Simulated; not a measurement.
# AgC (built on the sites of a database entry of TlC): phonons up a ladder of methods, part 3 of 3

Aim: how much do the phonons of AgC (built on the sites of a database entry of TlC) hang on the functional and the potentials, and what does each cost?

DFT PBEsol, scalar-relativistic, plane waves, PAW (the session's first sound run).

So far. Step 8 (Relaxation at the next level, cutoff 420 eV, level PBE …): The volume is 13.54 Å³/atom, +7.0 % against the base level. Step 9 (Phonons at this level, cutoff 420 eV, level PBE, PAW): The highest optical mode at the zone centre (no LO-TO term) is 313.7 cm⁻¹, -54.2 cm⁻¹ against the base run, at a volume +7.0 % from the base. Acoustic zeros apart, the lowest mode solved is imaginary, 497.0i cm⁻¹, so the energy falls along it.

The structure was built from a prototype and need not be the compound's stable phase.

### 10. Relaxation at the next level, cutoff 1115.67 eV, level PBE, NC

PBE is the common GGA; it tends to give cells a little large. Norm-conserving potentials are used, which need a higher cutoff. The cell is relaxed at this level first, starting from the base cell; the level goes from PBEsol, PAW to PBE, NC, with a cutoff of 1116 eV. More than one thing changes, so a shift can't be laid on one alone.

This step: DFT PBE, scalar-relativistic, plane waves, norm-conserving pseudopotentials.

Contents of input.yaml:

```yaml
crystal:
  lattice:
    - [3.0822278592, 0.0, 0.0]
    - [0.0, 3.0822278592, 0.0]
    - [0.0, 0.0, 2.6643556129]
  atoms:
    - { symbol: Ag, position: [0.0, 0.0, 0.145] }
    - { symbol: C, position: [0.5, 0.5, 0.145] }
kpoints:
  mp_grid: { grid: [16, 16, 16] }
hamiltonian:
  xc: pbe
  pseudopotentials: { kind: nc }
scf:
  occupations: { method: methfessel_paxton, width: 0.2 }
output:
  forces: true
  stress: true
  eigenvalues: true
relax:
  adjacent_minimum: "off"
  f_tol: 0.001
  max_steps: 60
  cell: { stress_tol: 0.01 }
```

Launch:

```
$ dft run input.yaml --threads 8 --pin off --max-ram 14336MiB --backend cpu --events-out ev --progress --plain --runs-dir out
```

Numbers of over 12 decimals in the logs are rounded to 6 here.

Output:

```text
[...]
Crystal: 2 atoms, lattice volume = 25.312 Å³
Basis set: ecut = 1115.666836 eV, 2163 PW (Γ), exchange–correlation on 72×72×60 points (8 copies of the dense FFT grid, shifted against one another)
Bands: 16, of which v1, the nominal top of the filled ones, is band 12 counted from 1 (11 counted from 0)
Symmetry: 16 space group operations
[...]
k-points: 405 of 4096
[...]
k-point 404: bands = [... 8 lower, 9.6851, 10.7959, 10.7959, 11.3524, 12.0293, 19.0085, 21.7059, 23.2107]
--- Relaxed structure (7 steps of the walk, 7 accepted, 2 SCFs on fresh bases) ---
[...]
cell:  # Å, volume = 27.0582 Å³
    - [3.116117, 0, 0.0]
    - [0, 3.116117, 0.0]
    - [0.0, 0.0, 2.786579]
  atoms:
    - { symbol: Ag, position: [0, 0, 0.145] }
    - { symbol: C, position: [0.5, 0.5, 0.145] }
[key lines of the parts left out:]
SCF converged after 6 iterations
Free energy (F): -4374.454158 eV
Fermi energy:    13.014362 eV
P = ⅓ Tr σ = 0.0012 GPa (0.012 kbar)
```

The job ended after 74 s (8 threads of Arm Neoverse N1, shared host; peak memory 0.81 GiB; 9.7 min of CPU time).

Relaxation path:

```csv
step,energy less that of the first step (eV),largest force component (eV/Å),pressure (GPa),volume (Å³)
1,0.0000,0.0000,7.24,25.31
2,-0.0315,0.0000,0.57,26.76
3,-0.0319,0.0000,0.03,26.92
4,-0.0320,0.0000,0.04,26.95
5,-0.0321,0.0000,0.01,27.03
6,-0.0321,0.0000,0.00,27.05
7*,-0.0324,0.0000,0.02,27.05
8,-0.0324,0.0000,0.00,27.06
9*,-0.0324,0.0000,0.00,27.06
```

Relaxation steps marked * repeat the geometry before them on a plane-wave basis chosen anew for their cell, so energy and pressure can jump there.

Forces are held to the 16 operations that the run works with; a distortion that breaks them can't arise in this run.

```csv
"conventional cell, symmetrised",before,after,change
a (Å),3.082,3.116,+1.1 %
b (Å),3.082,3.116,+1.1 %
c (Å),2.664,2.787,+4.6 %
volume (Å³/atom),12.66,13.53,+6.9 %
```

Final coordinates:

```xyz
2
Lattice="3.1161 0.0000 0.0000 0.0000 3.1161 0.0000 0.0000 0.0000 2.7866" Properties=species:S:1:pos:R:3 pbc="T T T"
Ag    0.0000    0.0000    0.4041
C     1.5581    1.5581    0.4041
```

The volume is 13.53 Å³/atom, +6.9 % against the base level.

### 11. Phonons at this level, cutoff 1115.67 eV, level PBE, NC

Phonons at this level's own cell.

input.yaml, the sections that differ from step 10:

```yaml
crystal:
  lattice:
    - [3.1161166591, 0.0, 0.0]
    - [0.0, 3.1161166591, 0.0]
    - [0.0, 0.0, 2.7865786025]
  atoms:
    - { symbol: Ag, position: [0.0, 0.0, 0.145] }
    - { symbol: C, position: [0.5, 0.5, 0.145] }
output:
  eigenvalues: true
phonons:
  method: dfpt
  qmesh: [2, 2, 2]
  temperatures: { t_max: 1000, t_step: 50 }
  qpath:
    path:
      - [[0.0, 0.0, 0.0], [0.0, 0.5, 0.0], [0.5, 0.5, 0.0], [0.0, 0.0, 0.0], [0.0, 0.0, 0.5], [0.0, 0.5, 0.5], [0.5, 0.5, 0.5], [0.0, 0.0, 0.5]]
      - [[0.0, 0.5, 0.0], [0.0, 0.5, 0.5]]
      - [[0.5, 0.5, 0.0], [0.5, 0.5, 0.5]]
    npoints: 10
# kpoints, hamiltonian, scf: as in step 10
# relax: removed
```

Output:

```text
[...]
Crystal: 2 atoms, lattice volume = 27.058 Å³
Basis set: ecut = 1115.666836 eV, 2311 PW (Γ), exchange–correlation on 72×72×64 points (8 copies of the dense FFT grid, shifted against one another)
Bands: 16, of which v1, the nominal top of the filled ones, is band 12 counted from 1 (11 counted from 0)
Symmetry: 16 space group operations
[...]
k-point 404: bands = [... 8 lower, 9.6851, 10.7959, 10.7959, 11.3524, 12.0293, 19.0085, 21.7059, 23.2107]
[...]
ASR residual: 6.794e-4 → 0.000e0 eV/Å²; symmetrization residual: 1.550e-6 eV/Å²
[...]
ASR residual per site (eV/Å²): 6.79e-4 2.58e-4
  Γ frequencies (cm⁻¹): 0.00 0.00 0.00 109.08 315.42 315.42
--- Phonons (arbitrary-q DFPT): 6 irreducible q on the 2×2×2 mesh ---
[...]
interpolated dispersion: 93 rows × 6 modes
[...]
[key lines of the parts left out:]
SCF converged after 10 iterations
Free energy (F): -4374.454158 eV
Fermi energy:    13.014363 eV
```

It took 6.2 min on 8 threads; peak memory 2.8 GiB.

The highest optical mode at the zone centre (no LO-TO term) is 315.4 cm⁻¹, -52.5 cm⁻¹ against the base run, at a volume +6.9 % from the base. Acoustic zeros apart, the lowest mode solved is imaginary, 497.7i cm⁻¹, so the energy falls along it.

### 12. Relaxation at the next level, cutoff 500 eV, level r2SCAN, PAW

The meta-GGA r2SCAN uses the kinetic energy density and often gives cells nearer experiment than a GGA. The cell is relaxed at this level first, starting from the base cell; the level goes from PBEsol, PAW to r2SCAN, PAW, with a cutoff of 500 eV.

This step: DFT r2SCAN, scalar-relativistic, plane waves, PAW.

input.yaml, the sections that differ from step 11:

```yaml
crystal:
  lattice:
    - [3.0822278592, 0.0, 0.0]
    - [0.0, 3.0822278592, 0.0]
    - [0.0, 0.0, 2.6643556129]
  atoms:
    - { symbol: Ag, position: [0.0, 0.0, 0.145] }
    - { symbol: C, position: [0.5, 0.5, 0.145] }
hamiltonian:
  xc: r2scan
output:
  forces: true
  stress: true
  eigenvalues: true
relax:
  adjacent_minimum: "off"
  f_tol: 0.001
  max_steps: 60
  cell: { stress_tol: 0.01 }
# kpoints, scf: as in step 11
# phonons: removed
```

Output:

```text
[...]
Crystal: 2 atoms, lattice volume = 25.312 Å³
Basis set: ecut = 500 eV, 665 PW (Γ), exchange–correlation on 96×96×80 points (64 copies of the dense FFT grid, shifted against one another)
Bands: 16, of which v1, the nominal top of the filled ones, is band 12 counted from 1 (11 counted from 0)
Symmetry: 16 space group operations
[...]
k-points: 405 of 4096
[...]
k-point 404: bands = [... 8 lower, 9.9239, 11.2164, 11.2164, 11.4727, 12.3421, 19.9079, 23.0894, 24.2716]
--- Relaxed structure (5 steps of the walk, 5 accepted, 1 SCFs on fresh bases) ---
[...]
cell:  # Å, volume = 26.2396 Å³
    - [3.114124, 0, 0.0]
    - [0, 3.114124, 0.0]
    - [0.0, 0.0, 2.705736]
  atoms:
    - { symbol: Ag, position: [0, 0, 0.145] }
    - { symbol: C, position: [0.5, 0.5, 0.145] }
[key lines of the parts left out:]
SCF converged after 7 iterations
Free energy (F): -7850.942068 eV
Fermi energy:    13.430895 eV
P = ⅓ Tr σ = 0.0070 GPa (0.070 kbar)
```

It took 26 s on 8 threads; peak memory 0.57 GiB; 3.2 min of CPU time.

Relaxation path:

```csv
step,energy less that of the first step (eV),largest force component (eV/Å),pressure (GPa),volume (Å³)
1,0.0000,0.0000,4.89,25.31
2,-0.0125,0.0000,0.31,26.22
3,-0.0126,0.0000,0.05,26.26
4,-0.0126,0.0000,0.01,26.25
5,-0.0126,0.0000,0.00,26.24
6*,-0.0131,0.0000,0.01,26.24
```

Relaxation steps marked * repeat the geometry before them on a plane-wave basis chosen anew for their cell, so energy and pressure can jump there.

The run keeps the 16 symmetry operations that it works with, so distortions that break them were not tested.

```csv
"conventional cell, symmetrised",before,after,change
a (Å),3.082,3.114,+1.0 %
b (Å),3.082,3.114,+1.0 %
c (Å),2.664,2.706,+1.6 %
volume (Å³/atom),12.66,13.12,+3.7 %
```

The relaxed structure:

```xyz
2
Lattice="3.1141 0.0000 0.0000 0.0000 3.1141 0.0000 0.0000 0.0000 2.7057" Properties=species:S:1:pos:R:3 pbc="T T T"
Ag    0.0000    0.0000    0.3923
C     1.5571    1.5571    0.3923
```

The volume is 13.12 Å³/atom, +3.7 % against the base level.

The cell grew by 3.7 % in volume.

### 13. Phonons at this level, cutoff 500 eV, level r2SCAN, PAW

Phonons at this level's own cell.

Contents of input.yaml:

```yaml
crystal:
  lattice:
    - [3.1141240749, 0.0, 0.0]
    - [0.0, 3.1141240749, 0.0]
    - [0.0, 0.0, 2.7057362965]
  atoms:
    - { symbol: Ag, position: [0.0, 0.0, 0.145] }
    - { symbol: C, position: [0.5, 0.5, 0.145] }
kpoints:
  mp_grid: { grid: [16, 16, 16] }
hamiltonian:
  xc: r2scan
scf:
  occupations: { method: methfessel_paxton, width: 0.2 }
output:
  eigenvalues: true
phonons:
  method: dfpt
  qmesh: [2, 2, 2]
  temperatures: { t_max: 1000, t_step: 50 }
  qpath:
    path:
      - [[0.0, 0.0, 0.0], [0.0, 0.5, 0.0], [0.5, 0.5, 0.0], [0.0, 0.0, 0.0], [0.0, 0.0, 0.5], [0.0, 0.5, 0.5], [0.5, 0.5, 0.5], [0.0, 0.0, 0.5]]
      - [[0.0, 0.5, 0.0], [0.0, 0.5, 0.5]]
      - [[0.5, 0.5, 0.0], [0.5, 0.5, 0.5]]
    npoints: 10
```

Output:

```text
[...]
Crystal: 2 atoms, lattice volume = 26.240 Å³
Basis set: ecut = 500 eV, 685 PW (Γ), exchange–correlation on 120×120×100 points (125 copies of the dense FFT grid, shifted against one another)
Bands: 16, of which v1, the nominal top of the filled ones, is band 12 counted from 1 (11 counted from 0)
Symmetry: 16 space group operations
[...]
--- Phonons (Γ-DFPT): 4 representative perturbations + reference, on 1170 of 4096 k-points (Σ response iterations 31) ---
  ASR residual: 2.239e-4 → 0.000e0 eV/Å²; symmetrization residual: 7.151e-6 eV/Å²
[...]
ASR residual per site (eV/Å²): 1.01e-4 2.24e-4
  Γ frequencies (cm⁻¹): 0.00 0.00 0.00 125.28 337.43 337.43
--- Phonons (arbitrary-q DFPT): 6 irreducible q on the 2×2×2 mesh ---
[...]
interpolated dispersion: 93 rows × 6 modes
[...]
[key lines of the parts left out:]
SCF converged after 8 iterations
Free energy (F): -7850.942069 eV
Fermi energy:    13.430896 eV
```

Run time: 13 min. Hardware: 8 threads; peak memory 1.8 GiB; 1.6 h of CPU time.

The highest optical mode at the zone centre (no LO-TO term) is 337.4 cm⁻¹, -30.5 cm⁻¹ against the base run, at a volume +3.7 % from the base. Acoustic zeros apart, the lowest mode solved is imaginary, 562.2i cm⁻¹, so the energy falls along it.

### 14. Relaxation at the next level, cutoff 420 eV, level PBE+D4, PAW

PBE is the common GGA; it tends to give cells a little large. A dispersion correction is added, which pulls weakly bound parts together and so changes the cell and the soft modes. The cell is relaxed at this level first, starting from the base cell; the level goes from PBEsol, PAW to PBE+D4, PAW. More than one thing changes, so a shift can't be laid on one alone.

This step: DFT PBE+D4, scalar-relativistic, plane waves, PAW.

Contents of input.yaml:

```yaml
crystal:
  lattice:
    - [3.0822278592, 0.0, 0.0]
    - [0.0, 3.0822278592, 0.0]
    - [0.0, 0.0, 2.6643556129]
  atoms:
    - { symbol: Ag, position: [0.0, 0.0, 0.145] }
    - { symbol: C, position: [0.5, 0.5, 0.145] }
kpoints:
  mp_grid: { grid: [16, 16, 16] }
hamiltonian:
  xc: pbe
  dispersion: d4
scf:
  occupations: { method: methfessel_paxton, width: 0.2 }
output:
  forces: true
  stress: true
  eigenvalues: true
relax:
  adjacent_minimum: "off"
  f_tol: 0.001
  max_steps: 60
  cell: { stress_tol: 0.01 }
```

Output:

```text
[...]
Crystal: 2 atoms, lattice volume = 25.312 Å³
Basis set: ecut = 420 eV, 521 PW (Γ), exchange–correlation on 48×48×36 points (8 copies of the dense FFT grid, shifted against one another)
Bands: 16, of which v1, the nominal top of the filled ones, is band 12 counted from 1 (11 counted from 0)
Symmetry: 16 space group operations
[...]
k-points: 405 of 4096
[...]
k-point 404: bands = [... 8 lower, 10.5987, 11.7447, 11.7447, 11.8363, 12.8825, 19.8490, 23.2790, 24.2257]
--- Relaxed structure (6 steps of the walk, 6 accepted, 2 SCFs on fresh bases) ---
[...]
cell:  # Å, volume = 25.8285 Å³
    - [3.115018, 0, 0.0]
    - [0, 3.115018, 0.0]
    - [0.0, 0.0, 2.661816]
  atoms:
    - { symbol: Ag, position: [0, 0, 0.145] }
    - { symbol: C, position: [0.5, 0.5, 0.145] }
[key lines of the parts left out:]
SCF converged after 4 iterations
Free energy (F): -7837.723375 eV
Fermi energy:    13.855225 eV
P = ⅓ Tr σ = 0.0003 GPa (0.003 kbar)
```

Elapsed: 16 s, on 8 threads; peak memory 0.49 GiB.

The volume is 12.91 Å³/atom, +2.0 % against the base level.

### 15. Phonons at this level, cutoff 420 eV, level PBE+D4, PAW

Phonons at this level's own cell.

Contents of input.yaml:

```yaml
crystal:
  lattice:
    - [3.1150178843, 0.0, 0.0]
    - [0.0, 3.1150178843, 0.0]
    - [0.0, 0.0, 2.6618160817]
  atoms:
    - { symbol: Ag, position: [0.0, 0.0, 0.145] }
    - { symbol: C, position: [0.5, 0.5, 0.145] }
kpoints:
  mp_grid: { grid: [16, 16, 16] }
hamiltonian:
  xc: pbe
  dispersion: d4
scf:
  occupations: { method: methfessel_paxton, width: 0.2 }
output:
  eigenvalues: true
phonons:
  method: dfpt
  qmesh: [2, 2, 2]
  temperatures: { t_max: 1000, t_step: 50 }
  qpath:
    path:
      - [[0.0, 0.0, 0.0], [0.0, 0.5, 0.0], [0.5, 0.5, 0.0], [0.0, 0.0, 0.0], [0.0, 0.0, 0.5], [0.0, 0.5, 0.5], [0.5, 0.5, 0.5], [0.0, 0.0, 0.5]]
      - [[0.0, 0.5, 0.0], [0.0, 0.5, 0.5]]
      - [[0.5, 0.5, 0.0], [0.5, 0.5, 0.5]]
    npoints: 10
```

Output:

```text
[...]
Crystal: 2 atoms, lattice volume = 25.828 Å³
Basis set: ecut = 420 eV, 521 PW (Γ), exchange–correlation on 48×48×36 points (8 copies of the dense FFT grid, shifted against one another)
Bands: 16, of which v1, the nominal top of the filled ones, is band 12 counted from 1 (11 counted from 0)
Symmetry: 16 space group operations
[...]
ASR residual per site (eV/Å²): 1.94e-5 4.52e-5
  Γ frequencies (cm⁻¹): 0.00 0.00 0.00 128.23 348.73 348.73
--- Phonons (arbitrary-q DFPT): 6 irreducible q on the 2×2×2 mesh ---
[...]
interpolated dispersion: 93 rows × 6 modes
[...]
[key lines of the parts left out:]
SCF converged after 8 iterations
Free energy (F): -7837.723375 eV
Fermi energy:    13.855225 eV
```

It took 2.5 min on 8 threads; peak memory 1.1 GiB; 18 min of CPU time.

Patterns of degenerate modes are one choice out of their space. The modes at Γ (shares of kinetic energy by element, %):

```csv
mode,frequency (cm⁻¹),symmetry,Ag %,C %
1,0.0,acoustic,90,10
2,0.0,acoustic,90,10
3,0.0,acoustic,90,10
4,128.2,A2u,10,90
5,348.7,Eu,10,90
6,348.7,Eu,10,90
```

The highest optical mode at the zone centre (no LO-TO term) is 348.7 cm⁻¹, -19.2 cm⁻¹ against the base run, at a volume +2.0 % from the base. Acoustic zeros apart, the lowest mode solved is imaginary, 564.4i cm⁻¹, so the energy falls along it.

### 16. Comparing the runs

Times are for 8 threads of Arm Neoverse N1, shared host. Results by setting:

```csv
no.,level,highest optical mode at the zone centre (no LO-TO term) (cm⁻¹),volume per atom (Å³),lowest optical zone-centre mode (cm⁻¹),time,memory (GiB)
1,"PBEsol, PAW",367.9,12.66,141.6,2.4 min,1.1
2,"LDA, PAW",394.9,12.25,175.4,2.4 min,1.0
3,"PBE, PAW",313.7,13.54,108.1,2.6 min,1.1
4,"PBE, NC",315.4,13.53,109.1,6.2 min,2.8
5,"r2SCAN, PAW",337.4,13.12,125.3,13 min,1.8
6,"PBE+D4, PAW",348.7,12.91,128.2,2.5 min,1.1
```

The runs together. Table of phonon density of states by wavenumber; read off at these points; values in 1/cm⁻¹/cell:

```csv
wavenumber (cm⁻¹),"PBEsol, PAW","LDA, PAW","PBE, PAW","PBE, NC","r2SCAN, PAW","PBE+D4, PAW"
-565.0,0.00717,0.00313,-,-,7.1e-4,8.3e-4
-550.0,0.00434,0.00253,-,-,0.00740,0.00705
-500.0,0.00234,0.00183,-,-,0.00255,0.00256
-450.0,0.00178,0.00152,0.00341,0.00335,0.00199,0.00199
-400.0,0.00153,0.00133,0.00217,0.00215,0.00167,0.00167
-350.0,0.0014,0.00122,0.00181,0.00181,0.00147,0.00147
-300.0,0.00127,0.00117,0.0016,0.00159,0.00132,0.00132
-250.0,0.00115,0.00105,0.00146,0.00145,0.0012,0.0012
-200.0,0.00109,9.6e-4,0.0014,0.00139,0.00114,0.00114
-150.0,0.00103,9.0e-4,0.00134,0.00132,0.00108,0.00108
-100.0,8.5e-4,6.8e-4,0.00148,0.00131,8.8e-4,8.6e-4
-50.0,0.00282,0.00238,0.00349,0.00340,0.00249,0.00159
0.0,0.00237,0.00188,0.00218,0.00227,0.00229,0.00237
50.0,0.00615,0.00512,0.0098,0.00963,0.00657,0.00744
100.0,0.0218,0.0229,0.0250,0.0248,0.0248,0.0226
125.0,0.0267,0.0227,0.0333,0.0324,0.0302,0.0299
135.0,0.0306,0.0254,0.0262,0.0255,0.0294,0.0257
150.0,0.0201,0.0277,0.0210,0.0194,0.0161,0.0145
200.0,0.0114,0.00807,4.2e-4,4.0e-4,0.00696,0.00774
250.0,1.8e-4,0,0.00131,0.00131,0.00109,6.0e-4
300.0,0.00148,8.1e-4,0.00337,0.00337,0.00252,0.00217
350.0,0.00409,0.00240,0.00913,0.00894,0.00732,0.00761
385.0,0.00951,0.00515,0.0393,0.0399,0.0220,0.0181
400.0,0.0139,0.0081,0.0159,0.0158,0.0351,0.0319
425.0,0.0430,0.0137,0.00732,0.00748,0.0109,0.0152
450.0,0.0114,0.0351,0.00191,0.00131,0.00330,0.00305
```

The runs together, line Ag. The partial phonon density of states, Ag by wavenumber; read off at these points; values in 1/cm⁻¹/cell:

```csv
wavenumber (cm⁻¹),"PBEsol, PAW","LDA, PAW","PBE, PAW","PBE, NC","r2SCAN, PAW","PBE+D4, PAW"
-200.0,0,0,0,0,0,0
-150.0,1.9e-5,2.1e-5,0,0,9.9e-6,1.1e-5
-100.0,0,3.9e-5,3.4e-4,2.0e-4,0,0
-50.0,0.00225,0.00177,0.00257,0.00248,0.00187,0.00103
0.0,5.8e-4,6.1e-4,4.6e-4,4.8e-4,1.9e-4,4.0e-4
50.0,0.00555,0.00467,0.0103,0.0103,0.00597,0.00695
100.0,0.0198,0.0191,0.0240,0.0238,0.0233,0.0212
125.5,0.0262,0.0207,0.0303,0.0300,0.0283,0.0274
132.4,0.0279,0.0237,0.0281,0.0276,0.0274,0.0269
150.0,0.0204,0.0255,0.0205,0.0194,0.0167,0.0148
200.0,0.0107,0.00848,2.0e-5,2.0e-5,0.00641,0.00801
250.0,2.1e-5,1.4e-5,5.1e-5,5.1e-5,4.0e-5,4.8e-5
300.0,7.4e-5,5.2e-5,1.4e-4,1.4e-4,9.0e-5,9.3e-5
350.0,1.8e-4,1.1e-4,4.2e-4,3.7e-4,2.7e-4,3.2e-4
400.0,4.7e-4,3.3e-4,9.9e-4,0.00104,0.00214,0.00179
421.1,0.00244,4.5e-4,2.2e-4,2.2e-4,7.0e-4,0.00139
450.0,5.3e-4,0.00230,1.2e-5,6.7e-6,3.3e-5,4.8e-5
500.0,0,4.3e-5,-,-,-,-
```

### 17. The ladder

All rungs together, with their cost.

Cost is the CPU time of the rung's last relaxation and its phonon run. Ladder, by row:

```csv
level,volume (Å³/atom),gap on mesh (eV),highest optical mode at Γ (cm⁻¹),"lowest solved mode, acoustic zeros apart (cm⁻¹)",highest frequency (cm⁻¹),zero-point energy (eV/cell),mean ε∞,core-minutes
"PBEsol, PAW",12.66,0,367.9,-581.1,479.9,–,–,19
"LDA, PAW",12.25,0,394.9,-613.2,505.6,–,–,19.3
"PBE, PAW",13.54,0,313.7,-497,452.2,–,–,22
"PBE, NC",13.53,0,315.4,-497.7,449.6,–,–,57.9
"r2SCAN, PAW",13.12,0,337.4,-562.2,455.1,–,–,101
"PBE+D4, PAW",12.91,0,348.7,-564.4,453.6,–,–,20.3
```

### 18. Summary of results

| Item | Value |
| --- | --- |
| highest optical mode at the zone centre (no LO-TO term), PBEsol, PAW | 368 cm⁻¹ |
| highest optical mode at the zone centre (no LO-TO term), LDA, PAW | 395 cm⁻¹ |
| highest optical mode at the zone centre (no LO-TO term), PBE, PAW | 314 cm⁻¹ |
| highest optical mode at the zone centre (no LO-TO term), PBE, NC | 315 cm⁻¹ |
| highest optical mode at the zone centre (no LO-TO term), r2SCAN, PAW | 337 cm⁻¹ |
| highest optical mode at the zone centre (no LO-TO term), PBE+D4, PAW | 349 cm⁻¹ |

No cheaper rung comes within 2 % of the dearest one (r2SCAN, PAW, 337 cm⁻¹) in this frequency. Cost alone does not say which rung is right; that takes a measurement or a higher method. Across the rungs the highest optical mode at the zone centre (no LO-TO term) spans 314 cm⁻¹ (PBE, PAW) to 395 cm⁻¹ (LDA, PAW), a spread of 22.1 % of the base value, while the cell spans 12.25 (LDA, PAW) to 13.54 Å³/atom (PBE, PAW). Rung by rung, a larger cell goes with a softer mode, which suggests that volume drives much of the spread. The structure has imaginary modes at every level. The phonon runs cost from 17 min (LDA, PAW) to 1.6 h (r2SCAN, PAW) of CPU time. The lowest optical mode at Γ spans 108 cm⁻¹ (PBE, PAW) to 175 cm⁻¹ (LDA, PAW). The relaxed cell left the space group of the starting entry, even within 0.1 Å, so it may not be the phase that the entry, or a measurement on it, describes. With no gap, or one that is small against the smearing, the frequencies hang on the k mesh and the smearing, most of all near Kohn anomalies. The phonon runs are without spin polarisation, although the cell has an odd electron count. In the phonons the program treats the change of the C6 weights of the dispersion term with coordination only in part. The starting cell was built on a prototype and not taken from a measurement, so the phase need not exist. These are harmonic frequencies at zero temperature: anharmonic shifts, linewidths and thermal expansion are left out.

[Logs are printed without paths, hosts, clocks, repeated set-up lines and the standing remarks that a program may print on its own settings, such as how far it seeks lower states.]

[Hosts, paths, dates, database ids (printed as entryN), source tags and the programs' standing remarks are cut or masked in the printed files.]
